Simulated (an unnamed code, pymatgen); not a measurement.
## Indexing a powder pattern

The list is the powder pattern of one crystalline phase, taken with neutrons of λ = 1 Å. Its formula is NbSi0.7. Its calculated density is 5.04 g/cm³.

The pattern is calculated, not measured: kinematic powder neutron diffraction, constant wavelength, bound coherent scattering lengths of natural elements, Lorentz factor 1/(sin² θ cos θ), nuclear scattering alone (pymatgen; no thermal factor). Listed are lines of intensity 0.1 or more between 0° and 65°.

2θ in degrees (relative intensity): 11.166 (31), 21.461 (100), 22.440 (46), 24.254 (27), 30.534 (51), 31.246 (98), 32.605 (16), 33.939 (3.6), 38.223 (67), 40.510 (11), 43.725 (26), 45.273 (8.7), 45.804 (12), 46.294 (8.3), 49.207 (43), 49.689 (43), 50.625 (14), 51.113 (41), 54.718 (73), 56.051 (35), 56.476 (6.0), 58.214 (1.4), 61.121 (11), 62.780 (5.1), 63.556 (14), 64.761 (4.9)

Q: What are the crystal system, the lattice parameters and the possible space groups?

A cell with tetragonal axes accounts for every line: 1/d² = (h² + k²)/a² + l²/c². Least squares over the listed lines gives 1/a² = 0.138669 and 1/c² = 0.037860 Å⁻².

| 2θ (°) | 1/d² obs | hkl | 1/d² calc |
| --- | --- | --- | --- |
| 11.166 | 0.03786 | 001 | 0.03786 |
| 21.461 | 0.13867 | 100 | 0.13867 |
| 22.440 | 0.15144 | 002 | 0.15144 |
| 24.254 | 0.17653 | 101 | 0.17653 |
| 30.534 | 0.27734 | 110 | 0.27734 |
| 31.246 | 0.29010 | 102 | 0.29011 |
| 32.605 | 0.31519 | 111 | 0.31520 |
| 33.939 | 0.34074 | 003 | 0.34074 |
| 38.223 | 0.42878 | 112 | 0.42878 |
| 40.510 | 0.47941 | 103 | 0.47941 |
| 43.725 | 0.55467 | 200 | 0.55468 |
| 45.273 | 0.59254 | 201 | 0.59254 |
| 45.804 | 0.60577 | 004 | 0.60576 |
| 46.294 | 0.61808 | 113 | 0.61808 |
| 49.207 | 0.69334 | 210 | 0.69335 |
| 49.689 | 0.70613 | 202 | 0.70612 |
| 50.625 | 0.73121 | 211 | 0.73121 |
| 51.113 | 0.74443 | 104 | 0.74443 |

(The table shows the first 18 lines; the rest index alike.) Cell: a = 2.6854 Å, c = 5.1394 Å; volume 37.1 Å³.

In the true structure no condition holds for general hkl: the lattice is primitive. The space group sets no further condition on zones or rows. Absences alone leave P4, P-4, P4/m, P422, P4mm, P-42m, P-4m2 and P4/mmm; intensities must choose among them.

Z = ρV/(1.6605 M) = 5.04 × 37.1/(1.6605 × 112.57) = 1.00, so Z = 1.

The structure behind the pattern is NbSi₀.₇ in P4/mmm (no. 123):

```
site  atom  x  y    z  occupancy
  1b    Nb  0  0  1/2          1
  1a    Si  0  0    0        0.7
```

The structure is made up (other elements in a known structure type) and was relaxed with DFT (PBE) in that symmetry; it need not be stable. For this simulation it was changed by hand, without relaxation: 0.3 of the Si site 2 is left empty.

Wall times of the underlying runs (NbSi), all on 4 threads of Arm Neoverse V2, shared host:

| program | run | level | atoms | k-mesh | cutoff | wall time |
| --- | --- | --- | --- | --- | --- | --- |
| pymatgen | neutron powder pattern | – | – | – | – | 1.2 s |
| unnamed code | cell relaxation | PBE | 2 | 10×10×5 | 420 eV | 2 s |

[Logs are printed without paths, hosts, clocks, repeated set-up lines and the standing remarks that a program may print on its own settings, such as how far it seeks lower states.]

[A formula made up here can match a known compound.]
